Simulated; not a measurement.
# Photoemission of Si(111) with OH on 25 % of the top atoms and H on the rest, part 2 of 4

Aim: core-level components, unfolded bands and work function of Si(111) with OH on 25 % of the top atoms and H on the rest.

DFT, PBE, plane-wave PAW, scalar-relativistic; PAW set soft_1.

So far, gap on the k-mesh (eV): step 2 (relaxing the atoms) 1.09.

### Step 3. Layer-resolved bands, DOS and potential

The main run: bands along the zone's path, each state's share in the top and middle regions, the DOS and the planar potential. The cell holds 4 small cells, so the bands are unfolded.

input.yaml reads:

```yaml
crystal:
  lattice:
    - [7.6791796437, 0.0, 0.0]
    - [3.8395898218, 6.6503646517, 0.0]
    - [0.0, 0.0, 24.6337769138]
  atoms:
    - { symbol: H, position: [0.0618780063, 0.0458636112, 0.7195419571] }
    - { symbol: O, position: [-0.0076557484, -0.0104479256, 0.6997293297] }
    - { symbol: H, position: [0.4972512867, 0.0001732637, 0.6917466766] }
    - { symbol: H, position: [0.0007656549, 0.4968581185, 0.6917961457] }
    - { symbol: H, position: [0.5005312605, 0.5001127913, 0.691733165] }
    - { symbol: Si, position: [-0.0001128974, -0.0015870533, 0.6316278413] }
    - { symbol: Si, position: [0.4992219432, -0.0003786681, 0.6306394127] }
    - { symbol: Si, position: [0.0001579046, 0.4986199652, 0.6307025049] }
    - { symbol: Si, position: [0.5005492192, 0.4996298753, 0.6306981061] }
    - { symbol: Si, position: [0.8337894378, 0.331717282, 0.5992771802] }
    - { symbol: Si, position: [0.3335658862, 0.3331152103, 0.5994497405] }
    - { symbol: Si, position: [0.8332173211, 0.8325306465, 0.5998501871] }
    - { symbol: Si, position: [0.3328463034, 0.832758116, 0.5991555391] }
    - { symbol: Si, position: [0.8337631286, 0.3328507925, 0.5033844107] }
    - { symbol: Si, position: [0.3335404912, 0.3331798502, 0.5035761854] }
    - { symbol: Si, position: [0.8337696393, 0.8334647693, 0.5037351999] }
    - { symbol: Si, position: [0.3333328021, 0.8333457485, 0.5032946492] }
    - { symbol: Si, position: [0.1669289633, 0.1666392985, 0.4710113588] }
    - { symbol: Si, position: [0.6667788591, 0.1665543364, 0.4710816602] }
    - { symbol: Si, position: [0.1668457195, 0.666449338, 0.4710791939] }
    - { symbol: Si, position: [0.6670987401, 0.6665977744, 0.4711072947] }
    - { symbol: Si, position: [0.166666667, 0.166666667, 0.375247085] }
    - { symbol: Si, position: [0.666666667, 0.166666667, 0.375247085] }
    - { symbol: Si, position: [0.166666667, 0.666666667, 0.375247085] }
    - { symbol: Si, position: [0.666666667, 0.666666667, 0.375247085] }
    - { symbol: Si, position: [0.0, 0.0, 0.343430893] }
    - { symbol: Si, position: [0.5, 0.0, 0.343430893] }
    - { symbol: Si, position: [0.0, 0.5, 0.343430893] }
    - { symbol: Si, position: [0.5, 0.5, 0.343430893] }
    - { symbol: H, position: [0.0, 0.0, 0.284162677] }
    - { symbol: H, position: [0.5, 0.0, 0.284162677] }
    - { symbol: H, position: [0.0, 0.5, 0.284162677] }
    - { symbol: H, position: [0.5, 0.5, 0.284162677] }
kpoints:
  mp_grid: { grid: [3, 3, 1] }
scf:
  occupations: { method: fermi_dirac, width: 0.02 }
  n_extra_bands: 36
hamiltonian:
  xc: pbe
  pseudopotentials: { kind: paw, paw: { folder: soft_1 } }
output:
  forces: true
  write_potential: true
  volumetric_format: []
  dos:
    projected:
      site_lists:
        adsorbate: [1, 0, 2, 3, 4]
        layer_1: [5, 6, 7, 8]
        layer_2: [9, 10, 11, 12]
        layer_3: [13, 14, 15, 16]
        middle: [17, 18, 19, 20]
        other_layers: [21, 22, 23, 24, 25, 26, 27, 28, 29, 30, 31, 32]
    de: 0.05
    e_range: [-30, 12]
    method: { smearing: { sigma: 0.12, scheme: gaussian } }
  eigenstates:
    kpoints:
      - [0.33333333, -0.33333333, 0.0]
      - [0.25, -0.375, 0.0]
      - [0.16666667, -0.41666667, 0.0]
      - [0.08333333, -0.45833333, 0.0]
      - [0.0, 0.5, 0.0]
      - [-0.08333333, 0.45833333, 0.0]
      # [... 29 more points ...]
      - [0.25, 0.5, 0.0]
      - [0.29166667, -0.41666667, 0.0]
    e_range: [-8.0, 6.0]
    unfold:
      supercell_matrix: [[2, 0, 0], [0, 2, 0], [0, 0, 1]]
      layers:
        axis: 3
        edges: [0.121784, 0.386177, 0.398047, 0.605657, 0.615737, 0.881918]
efield:
  axis: 3
  dipole_correction: true
```

The run is started by

```sh
$ dft run input.yaml --threads 4 --pin off --max-ram 11264MiB --backend cpu --events-out ev --progress --plain --runs-dir out
```

Numbers of over 12 decimals in the logs are rounded to 6 here.

Log:

```text
[...]
Crystal: 33 atoms, lattice volume = 1258.031 Å³
Basis set: ecut = 420 eV, 24545 PW (Γ), exchange–correlation on 108×108×360 points (8 copies of the dense FFT grid, shifted against one another)
Bands: 91, of which v1, the nominal top of the filled ones, is band 55 counted from 1 (54 counted from 0)
Symmetry: 1 space group operations
[...]
k-points: 5 of 9 (time reversal used)
[...]
SCF iter   1: F=—  HF=-15959.519423 eV  |F-HF|=—  |Δ(HF+E_count)|=         —  Δρ=4.29e-2  dr2=2.13e1  ethr=3.10e-3  p=0.000 e·Å  D=4.12e-8 V/Å  ΔV_dip=-0.00 eV  dr2_dipole=2.07e-3  V_vac-E_F(+/−)=6.28/6.28 eV  ⟨swp⟩=8.8  Hψ=2808  notcnv=0  defer=70
[...]
SCF iter  11: F=-15953.429844 eV  HF=-15953.429844 eV  |F-HF|=9.92e-9  |Δ(HF+E_count)|=   2.07e-7  Δρ=8.60e-7  dr2=1.59e-8  ethr=9.09e-11  p=0.008 e·Å  D=1.14e-3 V/Å  ΔV_dip=-0.03 eV  dr2_dipole=4.10e-12  V_vac-E_F(+/−)=4.08/4.11 eV  ⟨swp⟩=26.8  Hψ=5274  notcnv=0
SCF 1 converged in 11 iterations: F = -15953.429844 eV  dr2 = 1.59e-8
[...]
NSCF: frozen V_eff on 37 k-points
efield: sawtooth ramp at fractional position 0.9519 (kept from the solve that this one continues, or follows in the run), width 0.1000; the density the first Hamiltonian is built on has a dipole p = 0.008 e·Å; the dipole correction subtracts the counter field D = 1.14e-3 V/Å, which shifts the + side's vacuum level by -0.03 eV against the − side's; the planar-averaged density in the ramp window peaks in size at 2.3e-6 e/Å³
[...]
SCF converged after 11 iterations
Free energy (F): -15953.429844 eV
[...]
Internal energy: -15953.429844 eV  (E = F + TS)
E sigma→0 (E₀):  -15953.429844 eV
Fermi energy:    0.188072 eV
Dipole field:    D = 0.001136 V/Å  (p = 0.007901 e·Å, saw-weighted, corrected)
Work function:   Φ+ = 4.0840 eV   Φ− = 4.1120 eV
[...]
--- Forces (eV/Å), atoms counted from 1 ---
  atom   1  H     -0.01210502    -0.00162877    -0.02049873
  atom   2  O     -0.00135174     0.00026389     0.02444280
  atom   3  H     -0.00118056     0.00001156     0.00207050
  atom   4  H     -0.00012082    -0.00031723     0.00220658
  atom   5  H      0.00037018     0.00046680     0.00118876
  atom   6  Si     0.01444219     0.00747198     0.00096338
  atom   7  Si    -0.00039442    -0.00109152    -0.00251959
  atom   8  Si    -0.00030950     0.00033249    -0.00329577
  atom   9  Si     0.00087997     0.00126441    -0.00308516
  atom  10  Si    -0.00013307    -0.00474016    -0.00012902
  atom  11  Si     0.00103794     0.00037317     0.00060981
  atom  12  Si    -0.00504073    -0.00228696    -0.00031069
  atom  13  Si    -0.00472419     0.00279797    -0.00140675
  atom  14  Si     0.00104673     0.00090760     0.00141575
  atom  15  Si    -0.00073344     0.00057816     0.00069581
  atom  16  Si     0.00098009     0.00005990     0.00160457
  atom  17  Si     0.00076289     0.00000599     0.00262309
  atom  18  Si    -0.00023562    -0.00025313     0.00116387
  atom  19  Si     0.00003250    -0.00034716     0.00083403
  atom  20  Si    -0.00000340     0.00032239     0.00015754
  atom  21  Si    -0.00038288     0.00011206    -0.00080555
  atom  22  Si     0.00354589     0.00113585    -0.08698942
  atom  23  Si    -0.00144230    -0.00946007    -0.07454275
  atom  24  Si    -0.00852906     0.00030387    -0.07507541
  atom  25  Si     0.01346181     0.00341543    -0.07030184
  atom  26  Si     0.00046512     0.00072094     0.85027426
  atom  27  Si    -0.00088985    -0.00212833     0.84383245
  atom  28  Si    -0.00312214     0.00149217     0.84200363
  atom  29  Si     0.00151727     0.00142881     0.85584367
  atom  30  H      0.00028116    -0.00034910    -0.77298970
  atom  31  H      0.00020529     0.00011336    -0.77378044
  atom  32  H      0.00097488    -0.00091552    -0.77399066
  atom  33  H      0.00069377    -0.00006182    -0.77222160
  max |Σ_I F_I| component: 1.26e-5 eV/Å
--- Band table (eV; the first three rows and the last of 5) ---
  k-point 0: bands = [... 51 lower, -0.8066, -0.7796, -0.3693, -0.3513, 0.7345, 0.7481, 0.7487, 1.1835, ... 32 higher]
  k-point 1: bands = [... 51 lower, -1.6299, -1.4017, -1.2888, -0.7629, 0.8766, 1.4569, 1.5755, 1.6816, ... 32 higher]
  k-point 2: bands = [... 51 lower, -1.6339, -1.4004, -1.2837, -0.7607, 0.8782, 1.4575, 1.5733, 1.6818, ... 32 higher]
  k-point 4: bands = [... 51 lower, -2.0291, -1.6626, -1.5276, -1.5019, 1.7848, 2.1366, 2.1935, 2.2127, ... 32 higher]
```

The job ended after 2.3 min (4 threads of Intel Xeon 6975P-C (Granite Rapids), shared host; peak memory 4.5 GiB; 9.1 min of CPU time).

Numbers from this step:

```yaml
fermi_energy: 0.1881 eV
zero_of_energy: valence-band maximum
share_of_occupied_states_in_no_projected_shell: 0.0119 of the occupied states in the window
```

A(k,E), total over k along the path and E. Zero: valence-band maximum.

Ten even steps from '_' (0.0 eV⁻¹) to '@' (7.8 eV⁻¹), each cell a mean:
```
----::==--====++==++::::::::::==##------::......____..--==--
..::::--******++----**==::--**##++==--::--------::..----::..
______..::--==++******%%@@@@##==::::::..::::::::--==--..____
........__....::================--......______....::==--....
==------------::----====----==--::::::::--......::::....--==
______________________..--::....::::::::--======--::......__
____________________________________........::::::__________
____________________________________________..______________
______________________..::..________________________________
__________________..--==++++--::..__________________________
______________..----==++==++++--::::::....__________________
______......::--==++==--::::==++==------::::::::::..________
........__..----::--..______..::::::::::------------::::::..
::::::::====--::--::__________..::::::..::::::::::--::::::::
::::::----::..--::______________..::..........::::------::::
----==--::----......................::::::::::::::::--------
====----::......__________________......::::::::::::------==
....______....______________________....__________________..
________..............................__..__________________
____........__________________________......________________
::::::....................................::::::----------::
............____________________________....................
```
Columns: k along the path (Å⁻¹) from 0 to 2.58; rows upwards: E (eV) from -7.16 to 4.89.

A(k,E), top over k along the path and E. Zero: valence-band maximum.

Ten even steps from '0' (0.01 eV⁻¹) to '9' (1.49 eV⁻¹), each cell a mean:
```
533445666522222465553221101355
233456654586557975333332224432
000123456778997533222222343100
011100123344444432210011123210
332222222343233322222111221123
000000000012321112223444321110
000000000000000000111111100000
000000000000000000000000000000
000000000001210000000000000000
000000000134553210000000000000
000000013343234322211000000000
000111233432223433332222210000
111101322210000221112333332211
222344322100000122211111222222
222332232100000013211111123322
444333423333333322333444444444
454443222222211122333333344454
111111110000000000111000000011
111121222222222222212100001111
001112111000000010121100000000
222211111111111111111222222222
111110000011111100011111111111
```
Columns: k along the path (Å⁻¹) from 0 to 2.58; rows upwards: E (eV) from -7.16 to 4.89.

A(k,E), middle over k along the path and E. Zero: valence-band maximum.

Ten even steps from '_' (0.02 eV⁻¹) to '@' (3.15 eV⁻¹), each cell a mean:
```
--::--**========--++::........==**::::::::......____..--==--
....::--##%%##**--..++--..::==**++++----========--..----::..
______::--==++++**##**%%@@@@##++------::::::::::--++--::____
..::::......::--++++++******++==--::::::__........--##==::..
**++++++++==========**++--==++==::::::--==::....::--..::==**
......________________::==--....----::::--==++======::::....
__________________________________..::::::::::----..________
__________________________________________......____________
______________________..::::________________________________
__________________::==++++++==::::__________________________
______________::----++**####++--::::::::..__________________
______..::::::==++****++----**##**====----::::::::..________
::::::..__::==------::______..------============--==------::
--------++++==----::__________..::::::::--------==--::------
::::------::..--::______________..::....::::::::--====--::::
::::--::::::::::::..............::::::..............::::::::
--------::..::::__________________..::..............::------
....______::..______________________..::________________....
________::..__..__..__......__..__......::__________________
____..::....__________________________....::________________
----::....................................::------========--
............__________________________..::..................
```
Columns: k along the path (Å⁻¹) from 0 to 2.58; rows upwards: E (eV) from -7.16 to 4.89.

A(k,E), bottom over k along the path and E. Zero: valence-band maximum.

Ten even steps from '_' (0.01 eV⁻¹) to '@' (2.52 eV⁻¹), each cell a mean:
```
==--::----====++++**::::..::::==##------::......____..----==
..::::--==++====::--##==::--**%%++--::::::::::::::..----::..
______....::====++++++%%@@@@**--::::::......::::::----..____
__....______..::--====----------::......__________::--::..__
--::::::::::......::----::------::::..::::..____::::__..::--
______________________..::..____....::::::--====--....______
____________________________________..............__________
____________________________________________________________
________________________....________________________________
__________________..--==**++--....__________________________
______________..::--====----++--::::....____________________
________......----==--::....--==--------::........__________
__....____..--::::::..________::::......::--------::......__
........--==--..::..____________::....__........::::........
::::::----::..--..________________--..............::--::::::
====++--::----......................::--::::::::::::::======
==--::--::..__________________________..::::--------------==
____________________________________________________________
________..__..........................__..__________________
______........______________________........________________
::::..........................................::::::::::::::
__..____..______________________________............________
```
Columns: k along the path (Å⁻¹) from 0 to 2.58; rows upwards: E (eV) from -7.16 to 4.89.

Peaks of A(k,E) at the labelled points: for each region the eleven nearest the zero at most, each over 6 % of that point's highest, less those above the energy where the solved bands run out; weight and spread sum the levels within three half widths or 0.3 eV, so near peaks share levels. Peaks of the spectral function, the first 40 of 130 rows:

```tsv
point	weight on	E (eV)	A (1/eV)	weight near the peak	rms spread of levels (eV)
K	total	-4.42	3.926	1.519	0.112
K	total	-4.24	2.784	2.458	0.233
K	total	-3.88	6.212	2.395	0.111
K	total	-3.6	2.174	1.513	0.114
K	total	-3.18	3.598	1.002	0.047
K	total	-2.82	1.237	0.466	0.13
K	total	-2.28	6.14	1.876	0.048
K	total	-1.68	0.576	0.116	0.091
K	total	2.14	2.33	0.492	0
K	total	2.54	7.91	2.465	0.081
K	total	4.46	3.832	2.396	0.15
K	top	-4.22	1.079	0.385	0.143
K	top	-3.84	1.442	0.494	0.108
K	top	-3.6	0.568	0.458	0.115
K	top	-3.08	0.605	0.269	0.148
K	top	-2.82	0.471	0.199	0.13
K	top	-2.24	0.92	0.29	0.062
K	top	-1.68	0.231	0.058	0.091
K	top	-1.3	0.088	0.025	0.078
K	top	2.14	0.403	0.086	0
K	top	2.56	1.309	0.397	0.075
K	top	3.34	0.104	0.023	0.124
K	middle	-6.62	4.334	1.122	0.013
K	middle	-4.42	2.399	0.81	0.093
K	middle	-3.84	1.723	0.608	0.103
K	middle	-3.18	1.595	0.444	0.046
K	middle	-2.82	0.504	0.183	0.129
K	middle	-2.26	3.848	1.186	0.048
K	middle	2.14	1.581	0.344	0
K	middle	2.54	4.492	1.404	0.08
K	middle	4.46	1.432	0.855	0.145
K	middle	4.64	1.794	0.869	0.136
K	bottom	-6.6	1.818	0.456	0.003
K	bottom	-4.42	0.647	0.182	0.091
K	bottom	-3.94	3.243	0.995	0.072
K	bottom	-3.6	0.869	0.464	0.131
K	bottom	-3.18	1.305	0.331	0.035
K	bottom	-2.28	1.226	0.339	0.037
K	bottom	2.14	0.299	0.054	0
K	bottom	2.54	1.781	0.558	0.084
```

The DOS has structure finer than the step of the table below, so its rows give means over 1 eV, whole bins alone (the curve runs from -22.4 to 4.61 eV). Peaks (eV: height): total -6.6: 26.1, -2.9: 25.2, 3.5: 26.6, 4.2: 43.5; Si 3p -2.9: 21.3, -2.3: 21.9, -1.7: 22.4, 4.2: 22.4; Si 3s -9.8: 7.86, -9.5: 8.18, -9.0: 9.36, -6.6: 11.3; H 1s -4.0: 3.22, -3.6: 3.06, -2.8: 1.99, 3.4: 1.83; O 2p -9.2: 1.17, -8.5: 1.14, -4.3: 2.85, -3.8: 2.58.

Table of DOS by E, zero at the valence-band maximum; means over each step; values in states/eV/cell:

```tsv
E (eV)	total	Si 3p	Si 3s	H 1s	O 2p	O 2s
-21	1.13	0.0753	0.0506	0.150	0.0278	0.820
-20	0.866	0.0576	0.0387	0.115	0.0213	0.626
-19	0	0	0	0	0	0
-18	0	0	0	0	0	0
-17	0	0	0	0	0	0
-16	0	0	0	0	0	0
-15	0	0	0	0	0	0
-14	0	0	0	0	0	0
-13	0	0	0	0	0	0
-12	0.182	0.00890	0.167	0.00374	6.7e-4	6.6e-5
-11	4.12	0.720	3.20	0.115	0.0408	0.00208
-10	7.50	1.74	5.20	0.272	0.219	0.00224
-9	9.37	2.29	5.95	0.501	0.553	0.00406
-8	5.26	1.46	2.92	0.466	0.351	0.0168
-7	8.89	3.78	4.09	0.731	0.182	0.0223
-6	8.24	3.86	3.22	0.821	0.203	0.0385
-5	4.29	1.95	1.04	0.583	0.585	0.0627
-4	16.2	10.6	1.29	2.21	1.90	0.0289
-3	15.2	12.8	0.726	1.02	0.526	0.0101
-2	18.3	16.6	0.706	0.433	0.313	0.00885
-1	8.56	7.81	0.120	0.359	0.127	0.00386
0	1.85	1.78	1.0e-3	9.0e-4	0.0143	5.0e-4
1	2.09	1.19	0.540	0.0399	0.00688	0.00490
2	11.5	6.32	2.91	0.407	0.0597	0.0468
3	19.1	10.9	3.15	1.01	0.0637	0.0584
4	26.7	14.3	2.83	1.25	0.0720	0.0424
```

[end of part 2 of 4]

[Logs are printed without paths, hosts, clocks, repeated set-up lines and the standing remarks that a program may print on its own settings, such as how far it seeks lower states.]

[Hosts, paths, dates, database ids (printed as entryN), source tags and the programs' standing remarks are cut or masked in the printed files.]

[Maps of the electrostatic potential energy from the program leave out the sawtooth potential of an applied field or a dipole correction, so their vacuum need not be flat; work functions include it.]
